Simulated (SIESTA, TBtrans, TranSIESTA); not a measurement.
# W chain with one bond drawn out by 0.3 Å: electron transport, first of a series, part 4 of 5

Aim: the trend of the conductance over a series that starts from W chain with one bond drawn out by 0.3 Å. The current runs along the third cell vector; the first and last atoms are layers of the leads.

SIESTA 5.4.2, TranSIESTA 5.4.2 and TBtrans 5.4.2; PBE, numerical atomic orbitals (SZP), PseudoDojo norm-conserving files converted to PSML; Green functions with half-infinite leads (the session's first sound run).

So far, transmission at the Fermi level: step 4 (transmission at zero bias, case stretch 0.3 Å) 5.08; step 8 (another cell, case stretch 0.7 Å) 2.80; step 10 (another cell, case stretch 0.7 Å, bias 0.5 V) 2.70; step 11 (another cell, case stretch 1.2 Å) 1.33; step 13 (another cell, case stretch 1.2 Å, bias 0.5 V) 1.31.

### Step 14. Transmission at zero bias, case stretch 1.8 Å

Level of this step: PBE, numerical atomic orbitals (SZP), PseudoDojo norm-conserving files converted to PSML; open system by non-equilibrium Green functions (TBtrans).

Changed here: stretch 1.8 Å. The self-consistent run for this step, of the same form as before, is left out; it ended after 30 cycles with 0.047 electron out of balance.

TBT.fdf reads:

```
TS.Voltage 0 eV
%block TBT.k
  1 0 0 0.0
  0 1 0 0.0
  0 0 1 0.0
%endblock TBT.k
%block TBT.Contour.line
  from -2.0125 eV to 2.0125 eV
  delta 0.025 eV
  method mid-rule
%endblock TBT.Contour.line
TBT.T.Bulk true
TBT.DOS.Gf true
TBT.T.Eig 3
TBT.Elecs.Eta 0.0001 eV
TBT.DOS.A true
TBT.Current.Orb true
%include DEV.fdf
```

Launch:

```console
> OMP_NUM_THREADS=1 mpirun -n 4 tbtrans TBT.fdf > s3.tbt0.out
```

The log of the run:

```text
[set-up: chosen lines alone; mixer, timer, moment and ruler lines and repeats of a warning are left out throughout]
                           *  WELCOME TO TBtrans  *
reinit: Reading from file TBT.fdf
reinit: System Label: DEV
tbt: Number of transport k-points = 1
tbt: Electronic temperature (reference)             =  300.0000 K
tbt: No applied bias
tbt:           >> Electrodes <<
tbt: >> Left
tbt:   Chemical shift                               =    0.000000 eV
tbt:   Electronic temperature                       =  300.000000 K
[...]
tbt:   Chemical shift                               =    0.000000 eV
tbt:   Electronic temperature                       =  300.000000 K
tbt:   Electrode self-energy imaginary Eta          =  0.1000E-03 eV
ts:              >> TBtrans contour <<
 Left principal cell is perfect!
 Right principal cell is perfect!
Region (4): [A]-device
  [ 5 -- 8 ]
  [ 1 -- 4 ]
  [ 5 -- 7 ]
  [ 9 -- 12 ]
  [ 6 -- 8 ]
Region (3): [TRI] device region
tbt: [memory] sum of electrode and sparse: 541.016 kB
tbt: Estimated file size of DEV.TBT.nc: 1.449 MB
[...]
Currents (ensure entire Fermi function window):
Left -> Right, V [V] / I [A]:  0.00000     V /  0.00000     A
Left -> Right, V [V] / P [W]:  0.00000     V /  0.00000     W
```

The job ended after 1.3 s (4 MPI ranks of Arm Neoverse V2, shared host; peak memory 0.21 GiB).

The conductance is 0.824 G0, 0.16 times that of the case stretch 0.3 Å. The largest eigenchannels at the Fermi level pass 0.79, 0.013 and 0.013. By hand: Mott's formula S = −(π²k²T/3e) d ln T/dE has the factor 7.33 µV/K × eV at 300 K; T(−0.05 eV) = 0.8165 and T(+0.05 eV) = 0.8309 give a slope of 0.175 per eV and S ≈ -1.29 µV/K, against -1.29 from the full integral.

### Step 15. Self-consistent junction under bias, case stretch 1.8 Å, bias 0.5 V

This step: PBE, numerical atomic orbitals (SZP), PseudoDojo norm-conserving files converted to PSML; open system by non-equilibrium Green functions (TranSIESTA 5.4.2).

At this level the bias starts from its own zero-bias density: 0.5 V.

DEV.fdf reads:

```
SystemLabel DEV
NumberOfAtoms 12
NumberOfSpecies 1
%block ChemicalSpeciesLabel
  1 74 W
%endblock ChemicalSpeciesLabel
LatticeConstant 1.0 Ang
%block LatticeVectors
  9.000000 0.000000 0.000000
  0.000000 9.000000 0.000000
  0.000000 0.000000 28.800000
%endblock LatticeVectors
AtomicCoordinatesFormat Ang
%block AtomicCoordinatesAndAtomicSpecies
  4.500000 4.500000 1.125000 1
  4.500000 4.500000 3.375000 1
  4.500000 4.500000 5.625000 1
  4.500000 4.500000 7.875000 1
  4.500000 4.500000 10.125000 1
  4.500000 4.500000 12.375000 1
  4.500000 4.500000 16.425000 1
  4.500000 4.500000 18.675000 1
  4.500000 4.500000 20.925000 1
  4.500000 4.500000 23.175000 1
  4.500000 4.500000 25.425000 1
  4.500000 4.500000 27.675000 1
%endblock AtomicCoordinatesAndAtomicSpecies
XC.Functional GGA
XC.Authors PBE
PAO.BasisSize SZP
PAO.EnergyShift 0.01 Ry
PAO.SplitNorm 0.15
Mesh.Cutoff 300 Ry
ElectronicTemperature 300 K
Spin non-polarized
MaxSCFIterations 120
SCF.MustConverge true
SCF.DM.Tolerance 0.002
SCF.H.Tolerance 0.03 eV
TS.SCF.DM.Tolerance 0.0001
TS.SCF.H.Tolerance 3.675e-04 Ry
SCF.Mixer.Method Pulay
SCF.Mixer.Weight 0.1
SCF.Mixer.History 4
WriteMullikenPop 1
%block kgrid.MonkhorstPack
  1 0 0 0.0
  0 1 0 0.0
  0 0 6 0.0
%endblock kgrid.MonkhorstPack
%block TS.Elecs
  Left
  Right
%endblock TS.Elecs
%block TS.Elec.Left
  HS ELEC.TSHS
  DM-init bulk
  chemical-potential Left
  semi-inf-direction -A3
  electrode-position 1
  bulk true
  Eta 0.0001 eV
  Out-of-core true
  tbt.Out-of-core false
%endblock TS.Elec.Left
%block TS.Elec.Right
  HS ELEC.TSHS
  DM-init bulk
  chemical-potential Right
  semi-inf-direction +A3
  electrode-position end -1
  bulk true
  Eta 0.0001 eV
  Out-of-core true
  tbt.Out-of-core false
%endblock TS.Elec.Right
%block TS.ChemPots
  Left
  Right
%endblock TS.ChemPots
%block TS.ChemPot.Left
  mu V/2
  contour.eq
    begin
      C-Left
      T-Left
    end
%endblock TS.ChemPot.Left
%block TS.Contour.C-Left
  part circle
  from -100.0 eV + V/2 to -10 kT + V/2
  points 40
  method g-legendre
%endblock TS.Contour.C-Left
%block TS.Contour.T-Left
  part tail
  from prev to inf
  points 10
  method g-fermi
%endblock TS.Contour.T-Left
%block TS.ChemPot.Right
  mu -V/2
  contour.eq
    begin
      C-Right
      T-Right
    end
%endblock TS.ChemPot.Right
%block TS.Contour.C-Right
  part circle
  from -100.0 eV - V/2 to -10 kT - V/2
  points 40
  method g-legendre
%endblock TS.Contour.C-Right
%block TS.Contour.T-Right
  part tail
  from prev to inf
  points 10
  method g-fermi
%endblock TS.Contour.T-Right
TS.Elecs.Neglect.Principal true
TS.Contours.Eq.Pole 2.5 eV
%block TS.Contours.nEq
  neq
%endblock TS.Contours.nEq
%block TS.Contour.nEq.neq
  part line
  from -|V|/2 - 5 kT to |V|/2 + 5 kT
  delta 0.02 eV
  method mid-rule
%endblock TS.Contour.nEq.neq
SaveElectrostaticPotential true
DM.UseSaveDM true
SolutionMethod transiesta
TS.Voltage 0.5 eV
TS.SCF.dQ.Converge false
TS.Contours.nEq.Eta 0.005 eV
```

Launch:

```console
> OMP_NUM_THREADS=1 mpirun -n 4 siesta DEV.fdf > s3.scf0.5.out
```

The log of the run:

```text
[...]
initatomlists: Number of atoms, orbitals, and projectors:     12   156   384
siesta: k-grid: Number of k-points = 4
ts: Voltage                                         =    0.5000 Volts
Attempting to read DM, EDM from TSDE file... Succeeded...
InitMesh: MESH = 96 x 96 x 320 = 2949120
[...]
iscf     Eharris(eV)        E_KS(eV)     FreeEng(eV)     dDmax    Ef(eV) dHmax(eV)
[...]
ts-scf:   31   -31941.851560   -31941.862727   -31941.862727  0.000278 -3.009972  0.009926
ts-q:    54.869    54.786     1.150    54.786     1.147 -0.475E-01
[...]
ts-q:    54.869    54.786     1.150    54.786     1.147 -0.475E-01
ts-scf:   34   -31941.866582   -31941.866851   -31941.866851  0.000063 -3.009972  0.001865
[...]
SCF Convergence by DM+H criterion
max |DM_out - DM_in|         :     0.0000629257
max |H_out - H_in|      (eV) :     0.0018650530
     Q(TS) - Q(dev)          :    -0.0475344231
SCF cycle converged after 34 iterations
Total charge                  [Q]  :    167.95247
Excess charge                [dQ]  : -4.75344E-02
siesta:         Total =  -24672.527843
siesta:         Fermi =      -3.009972
dhscf: Vacuum level (max, mean) =    0.145622   -0.224671 eV
Job completed
```

Run time: 21 s. Hardware: 4 MPI ranks; peak memory 1 GiB.

The open region is not held to a fixed charge; it ends 0.048 electron under neutrality, which can shift levels.

### Step 16. Transmission and current under bias, case stretch 1.8 Å, bias 0.5 V

This step: PBE, numerical atomic orbitals (SZP), PseudoDojo norm-conserving files converted to PSML; open system by non-equilibrium Green functions (TBtrans 5.4.2).

Edit TBT.fdf of step 14 so:

```diff
@@ -1,2 +1,2 @@
-TS.Voltage 0 eV
+TS.Voltage 0.5 eV
 %block TBT.k
```

Launch:

```console
> OMP_NUM_THREADS=1 mpirun -n 4 tbtrans TBT.fdf > s3.tbt0.5.out
```

The log of the run:

```text
[set-up: chosen lines alone; mixer, timer, moment and ruler lines and repeats of a warning are left out throughout]
                           *  WELCOME TO TBtrans  *
reinit: Reading from file TBT.fdf
reinit: System Label: DEV
tbt: Number of transport k-points = 1
tbt: Electronic temperature (reference)             =  300.0000 K
tbt: Voltage                                        =    0.5000 Volts
tbt:           >> Electrodes <<
tbt: >> Left
tbt:   Chemical shift                               =    0.250000 eV
tbt:   Electronic temperature                       =  300.000000 K
[...]
tbt:   Chemical shift                               =   -0.250000 eV
tbt:   Electronic temperature                       =  300.000000 K
tbt:   Electrode self-energy imaginary Eta          =  0.1000E-03 eV
ts:              >> TBtrans contour <<
 Left principal cell is perfect!
 Right principal cell is perfect!
Region (4): [A]-device
  [ 5 -- 8 ]
  [ 1 -- 4 ]
  [ 5 -- 7 ]
  [ 9 -- 12 ]
  [ 6 -- 8 ]
Region (3): [TRI] device region
tbt: [memory] sum of electrode and sparse: 541.016 kB
tbt: Estimated file size of DEV.TBT.nc: 1.449 MB
[...]
Currents (ensure entire Fermi function window):
Left -> Right, V [V] / I [A]: 0.500000     V / 0.159395E-04 A
Left -> Right, V [V] / P [W]: 0.500000     V / -.391988E-05 W
```

The job ended after 1.3 s (4 MPI ranks; peak memory 0.21 GiB).

The current is 31.9 μA for both spins, so I/V is 0.823 G0. TBtrans prints one spin, half of that. By hand: Landauer's sum over the window from -0.25 to 0.25 eV: T at five even points is 0.786, 0.805, 0.823, 0.841, 0.858, Simpson's rule gives a mean of 0.823, and I ≈ 77.48 µS × 0.823 × 0.5 V = 31.9 μA, with sharp Fermi edges.

### Step 17. T(E) at 0 V, case stretch 2.5 Å

Changed here: stretch 2.5 Å. The self-consistent run for this step, of the same form as before, is left out; it ended after 29 cycles with 0.057 electron out of balance.

Edit TBT.fdf of step 16 so:

```diff
@@ -1,2 +1,2 @@
-TS.Voltage 0.5 eV
+TS.Voltage 0 eV
 %block TBT.k
```

Launch:

```console
> OMP_NUM_THREADS=1 mpirun -n 4 tbtrans TBT.fdf > s4.tbt0.out
```

The log of the run:

```text
[set-up: chosen lines alone; mixer, timer, moment and ruler lines and repeats of a warning are left out throughout]
                           *  WELCOME TO TBtrans  *
reinit: Reading from file TBT.fdf
reinit: System Label: DEV
tbt: Number of transport k-points = 1
tbt: Electronic temperature (reference)             =  300.0000 K
tbt: No applied bias
tbt:           >> Electrodes <<
tbt: >> Left
tbt:   Chemical shift                               =    0.000000 eV
tbt:   Electronic temperature                       =  300.000000 K
[...]
tbt:   Chemical shift                               =    0.000000 eV
tbt:   Electronic temperature                       =  300.000000 K
tbt:   Electrode self-energy imaginary Eta          =  0.1000E-03 eV
ts:              >> TBtrans contour <<
 Left principal cell is perfect!
 Right principal cell is perfect!
Region (4): [A]-device
  [ 5 -- 8 ]
  [ 1 -- 4 ]
  [ 5 -- 6 ]
  [ 9 -- 12 ]
  [ 7 -- 8 ]
Region (3): [TRI] device region
tbt: [memory] sum of electrode and sparse: 510.812 kB
tbt: Estimated file size of DEV.TBT.nc: 1.150 MB
[...]
Currents (ensure entire Fermi function window):
Left -> Right, V [V] / I [A]:  0.00000     V /  0.00000     A
Left -> Right, V [V] / P [W]:  0.00000     V /  0.00000     W
```

It took 1.2 s on 4 MPI ranks; peak memory 0.21 GiB.

The conductance is 0.374 G0, 0.074 times that of the case stretch 0.3 Å. At the Fermi level one eigenchannel carries it, with T = 0.37.

### Step 18. Self-consistent junction under bias, case stretch 2.5 Å, bias 0.5 V

This step: PBE, numerical atomic orbitals (SZP), PseudoDojo norm-conserving files converted to PSML; open system by non-equilibrium Green functions (TranSIESTA 5.4.2).

At this level the bias starts from its own zero-bias density: 0.5 V.

Edit DEV.fdf of step 15 so:

```diff
@@ -10,3 +10,3 @@
   0.000000 9.000000 0.000000
-  0.000000 0.000000 28.800000
+  0.000000 0.000000 29.500000
 %endblock LatticeVectors
@@ -20,8 +20,8 @@
   4.500000 4.500000 12.375000 1
-  4.500000 4.500000 16.425000 1
-  4.500000 4.500000 18.675000 1
-  4.500000 4.500000 20.925000 1
-  4.500000 4.500000 23.175000 1
-  4.500000 4.500000 25.425000 1
-  4.500000 4.500000 27.675000 1
+  4.500000 4.500000 17.125000 1
+  4.500000 4.500000 19.375000 1
+  4.500000 4.500000 21.625000 1
+  4.500000 4.500000 23.875000 1
+  4.500000 4.500000 26.125000 1
+  4.500000 4.500000 28.375000 1
 %endblock AtomicCoordinatesAndAtomicSpecies
```

Launch:

```console
> OMP_NUM_THREADS=1 mpirun -n 4 siesta DEV.fdf > s4.scf0.5.out
```

The log of the run:

```text
[...]
initatomlists: Number of atoms, orbitals, and projectors:     12   156   384
siesta: k-grid: Number of k-points = 4
ts: Voltage                                         =    0.5000 Volts
Attempting to read DM, EDM from TSDE file... Succeeded...
InitMesh: MESH = 96 x 96 x 320 = 2949120
[...]
iscf     Eharris(eV)        E_KS(eV)     FreeEng(eV)     dDmax    Ef(eV) dHmax(eV)
[...]
ts-scf:   23   -31941.379866   -31941.379986   -31941.379986  0.000354 -3.040054  0.011938
ts-q:    54.863    54.786     1.147    54.786     1.146 -0.577E-01
[...]
ts-q:    54.862    54.786     1.147    54.786     1.146 -0.577E-01
ts-scf:   26   -31941.367510   -31941.370154   -31941.370154  0.000066 -3.040054  0.003209
[...]
SCF Convergence by DM+H criterion
max |DM_out - DM_in|         :     0.0000655753
max |H_out - H_in|      (eV) :     0.0032086302
     Q(TS) - Q(dev)          :    -0.0576912947
SCF cycle converged after 26 iterations
Total charge                  [Q]  :    167.94231
Excess charge                [dQ]  : -5.76913E-02
siesta:         Total =  -24672.031146
siesta:         Fermi =      -3.040054
dhscf: Vacuum level (max, mean) =    0.145619   -0.267177 eV
Job completed
```

It took 17 s on 4 MPI ranks; peak memory 1 GiB.

The open region is not held to a fixed charge; it ends 0.058 electron under neutrality, which can shift levels.

### Step 19. Transmission and current under bias, case stretch 2.5 Å, bias 0.5 V

This step: PBE, numerical atomic orbitals (SZP), PseudoDojo norm-conserving files converted to PSML; open system by non-equilibrium Green functions (TBtrans 5.4.2).

Edit TBT.fdf of step 17 so:

```diff
@@ -1,2 +1,2 @@
-TS.Voltage 0 eV
+TS.Voltage 0.5 eV
 %block TBT.k
```

Launch:

```console
> OMP_NUM_THREADS=1 mpirun -n 4 tbtrans TBT.fdf > s4.tbt0.5.out
```

The log of the run:

```text
[set-up: chosen lines alone; mixer, timer, moment and ruler lines and repeats of a warning are left out throughout]
                           *  WELCOME TO TBtrans  *
reinit: Reading from file TBT.fdf
reinit: System Label: DEV
tbt: Number of transport k-points = 1
tbt: Electronic temperature (reference)             =  300.0000 K
tbt: Voltage                                        =    0.5000 Volts
tbt:           >> Electrodes <<
tbt: >> Left
tbt:   Chemical shift                               =    0.250000 eV
tbt:   Electronic temperature                       =  300.000000 K
[...]
tbt:   Chemical shift                               =   -0.250000 eV
tbt:   Electronic temperature                       =  300.000000 K
tbt:   Electrode self-energy imaginary Eta          =  0.1000E-03 eV
ts:              >> TBtrans contour <<
 Left principal cell is perfect!
 Right principal cell is perfect!
Region (4): [A]-device
  [ 5 -- 8 ]
  [ 1 -- 4 ]
  [ 5 -- 6 ]
  [ 9 -- 12 ]
  [ 7 -- 8 ]
Region (3): [TRI] device region
tbt: [memory] sum of electrode and sparse: 510.812 kB
tbt: Estimated file size of DEV.TBT.nc: 1.150 MB
[...]
Currents (ensure entire Fermi function window):
Left -> Right, V [V] / I [A]: 0.500000     V / 0.725164E-05 A
Left -> Right, V [V] / P [W]: 0.500000     V / -.175620E-05 W
```

It took 1.2 s on 4 MPI ranks; peak memory 0.22 GiB.

The current is 14.5 μA for both spins, so I/V is 0.374 G0. TBtrans prints one spin, half of that. By hand: Landauer's sum over the window from -0.25 to 0.25 eV: T at five even points is 0.343, 0.358, 0.374, 0.390, 0.406, Simpson's rule gives a mean of 0.374, and I ≈ 77.48 µS × 0.374 × 0.5 V = 14.5 μA, with sharp Fermi edges.

### Step 20. Transmission at zero bias, case stretch 3.2 Å

Changed here: stretch 3.2 Å. The self-consistent run for this step, of the same form as before, is left out; it ended after 30 cycles with 0.065 electron out of balance.

Edit TBT.fdf of step 19 so:

```diff
@@ -1,2 +1,2 @@
-TS.Voltage 0.5 eV
+TS.Voltage 0 eV
 %block TBT.k
```

Launch:

```console
> OMP_NUM_THREADS=1 mpirun -n 4 tbtrans TBT.fdf > s5.tbt0.out
```

The log of the run:

```text
[set-up: chosen lines alone; mixer, timer, moment and ruler lines and repeats of a warning are left out throughout]
                           *  WELCOME TO TBtrans  *
reinit: Reading from file TBT.fdf
reinit: System Label: DEV
tbt: Number of transport k-points = 1
tbt: Electronic temperature (reference)             =  300.0000 K
tbt: No applied bias
tbt:           >> Electrodes <<
tbt: >> Left
tbt:   Chemical shift                               =    0.000000 eV
tbt:   Electronic temperature                       =  300.000000 K
[...]
tbt:   Chemical shift                               =    0.000000 eV
tbt:   Electronic temperature                       =  300.000000 K
tbt:   Electrode self-energy imaginary Eta          =  0.1000E-03 eV
ts:              >> TBtrans contour <<
 Left principal cell is perfect!
 Right principal cell is perfect!
Region (4): [A]-device
  [ 5 -- 8 ]
  [ 1 -- 4 ]
  [ 5 -- 6 ]
  [ 9 -- 12 ]
  [ 7 -- 8 ]
Region (4): [TRI] device region
tbt: [memory] sum of electrode and sparse: 504.312 kB
tbt: Estimated file size of DEV.TBT.nc: 1.071 MB
[...]
Currents (ensure entire Fermi function window):
Left -> Right, V [V] / I [A]:  0.00000     V /  0.00000     A
Left -> Right, V [V] / P [W]:  0.00000     V /  0.00000     W
```

It took 1.2 s on 4 MPI ranks; peak memory 0.22 GiB.

The conductance is 0.0760 G0, 0.015 times that of the case stretch 0.3 Å. At the Fermi level one eigenchannel carries it, with T = 0.076. The thermopower is negative, since T(E) rises through the Fermi level.

### Step 21. Comparing the runs

The series side by side:

| case | conductance (G₀) | thermopower (μV/K) |
| --- | --- | --- |
| stretch 0.3 Å | 5.082 | 0.2511 |
| stretch 0.7 Å | 2.794 | 0.6038 |
| stretch 1.2 Å | 1.333 | -0.09240 |
| stretch 1.8 Å | 0.8237 | -1.287 |
| stretch 2.5 Å | 0.3736 | -2.528 |
| stretch 3.2 Å | 0.07599 | -2.654 |

The runs together. Table of transmission by energy, zero at the Fermi level:

| energy (eV) | stretch 0.3 Å | stretch 0.7 Å | stretch 1.2 Å | stretch 1.8 Å | stretch 2.5 Å | stretch 3.2 Å |
| --- | --- | --- | --- | --- | --- | --- |
| -2.000 | 2.47 | 1.41 | 0.928 | 0.409 | 0.111 | 0.0176 |
| -1.800 | 2.84 | 1.50 | 0.988 | 0.497 | 0.140 | 0.0223 |
| -1.600 | 3.06 | 1.63 | 1.04 | 0.574 | 0.176 | 0.0304 |
| -1.400 | 3.19 | 1.75 | 1.08 | 0.625 | 0.210 | 0.0389 |
| -1.200 | 3.27 | 1.85 | 1.11 | 0.657 | 0.237 | 0.0461 |
| -1.000 | 3.33 | 1.94 | 1.13 | 0.681 | 0.259 | 0.0518 |
| -0.800 | 3.38 | 2.00 | 1.16 | 0.705 | 0.280 | 0.0566 |
| -0.600 | 4.15 | 2.15 | 1.19 | 0.731 | 0.302 | 0.0611 |
| -0.400 | 4.87 | 2.50 | 1.25 | 0.761 | 0.324 | 0.0657 |
| -0.200 | 5.07 | 2.76 | 1.31 | 0.794 | 0.348 | 0.0707 |
| -0.075 | 5.09 | 2.81 | 1.33 | 0.813 | 0.364 | 0.0739 |
| 0.000 | 5.08 | 2.80 | 1.33 | 0.824 | 0.374 | 0.0760 |
| 0.200 | 5.02 | 2.71 | 1.33 | 0.852 | 0.400 | 0.0817 |
| 0.400 | 4.91 | 2.61 | 1.32 | 0.878 | 0.426 | 0.0876 |
| 0.600 | 4.78 | 2.53 | 1.32 | 0.902 | 0.452 | 0.0937 |
| 0.800 | 4.67 | 2.49 | 1.33 | 0.924 | 0.477 | 0.0998 |
| 1.000 | 4.56 | 2.48 | 1.33 | 0.943 | 0.500 | 0.106 |
| 1.200 | 4.48 | 2.48 | 1.34 | 0.958 | 0.521 | 0.111 |
| 1.225 | 4.47 | 2.48 | 1.34 | 0.960 | 0.523 | 0.112 |
| 1.400 | 4.40 | 2.49 | 1.33 | 0.969 | 0.538 | 0.116 |
| 1.550 | 4.33 | 2.49 | 1.31 | 0.973 | 0.549 | 0.118 |
| 1.600 | 4.29 | 2.48 | 1.30 | 0.972 | 0.551 | 0.119 |
| 1.800 | 3.91 | 2.19 | 1.14 | 0.958 | 0.558 | 0.120 |
| 2.000 | 1.63 | 1.15 | 1.01 | 0.948 | 0.559 | 0.119 |

(Continued in part 5 of 5.)

[Logs are printed without paths, hosts, clocks, repeated set-up lines and the standing remarks that a program may print on its own settings, such as how far it seeks lower states.]

[Hosts, paths, dates, database ids (printed as entryN), source tags and the programs' standing remarks are cut or masked in the printed files.]

[The hand estimate by Mott's formula is printed only where it lies within 25 % of the full integral.]
